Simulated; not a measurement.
Computed results, one entry a study.

### NbRe2 in the C11b ordering: electron–phonon coupling and resistivity

The structure is tetragonal, space group I4/mmm (No. 139). Conventional cell: a = 3.145 Å, b = 3.145 Å, c = 9.413 Å, α = 90.00°, β = 90.00°, γ = 90.00°. Nb has 8 Re at 2.72 Å nearest. Nearest to Re lie 4 Re at 2.72 Å and 4 Nb at 2.72 Å. Farther neighbours are not listed.

| Quantity | Value |
| --- | --- |
| method | DFT PBEsol, scalar-relativistic, plane waves, PAW |
| program | unnamed code |
| settings of one run | cutoff 420 eV, 8×8×8 k-mesh, Methfessel-Paxton occupations, smearing width 0.2 eV, 12×12×12 scattering mesh, 2×2×2 q-mesh |
| cost | 7 runs, 20 min in all on 4 threads of Intel Xeon Platinum 8488C (Sapphire Rapids), shared host (the runs of this entry) |
| notes | The structure was built from a prototype and need not be the compound’s stable phase. The resistivity is not converged: the component that moves most changes by 18 % between the two finest meshes at 300 K. No spin–orbit coupling, which matters for Re. The structure is a hand-built model. The imaginary mode of the coarsest meshes is gone at the same wavevector on the finer ones. In the run quoted no mode is imaginary at the wavevectors of the 2×2×2 mesh; another run of the session found or stopped at an imaginary mode. Only scattering by harmonic phonons counts; impurities, grain boundaries and thermal expansion are left out. The structure was built by hand as an ordered model, and its stability against other phases was not tested. |
| run | PBEsol, q 2×2×2, k 8×8×8, scattering 12×12×12 |
| coupling constant λ | 0.914 |
| log mean phonon energy ħω_log | 15.3 meV |
| states at the Fermi level | 1.14 states/eV/spin/cell |
| resistivity at 300 K | 15.0, 15.0, 17.8 μΩ cm (xx, yy, zz) |
| Drude plasma energy | 8.04, 8.04, 7.56 eV (xx, yy, zz) |
| resistivity times mean free path | 5.56, 5.56, 6.57 × 10⁻¹⁶ Ω m² (xx, yy, zz) |
| Hall coefficient at 300 K | 14, 14, 11 (field along x, y, z) × 10⁻¹¹ m³/C |
| change between its two finest scattering meshes | λ 5 %, resistivity at 300 K 18 % |
| time of that run | 2.1 min |

On the last rung that gave a resistivity at the base settings (q 2×2×2, k 8×8×8, scattering 12×12×12), NbRe2 in the C11b ordering has λ = 0.91 and a phonon-limited resistivity of 15.9 μΩ cm at 300 K. Twice the integral of α²F/ω over this curve gives λ = 0.91, half of it from below 14.2 meV.

[Hosts, paths, dates, database ids (printed as entryN), source tags and the programs' standing remarks are cut or masked in the printed files.]
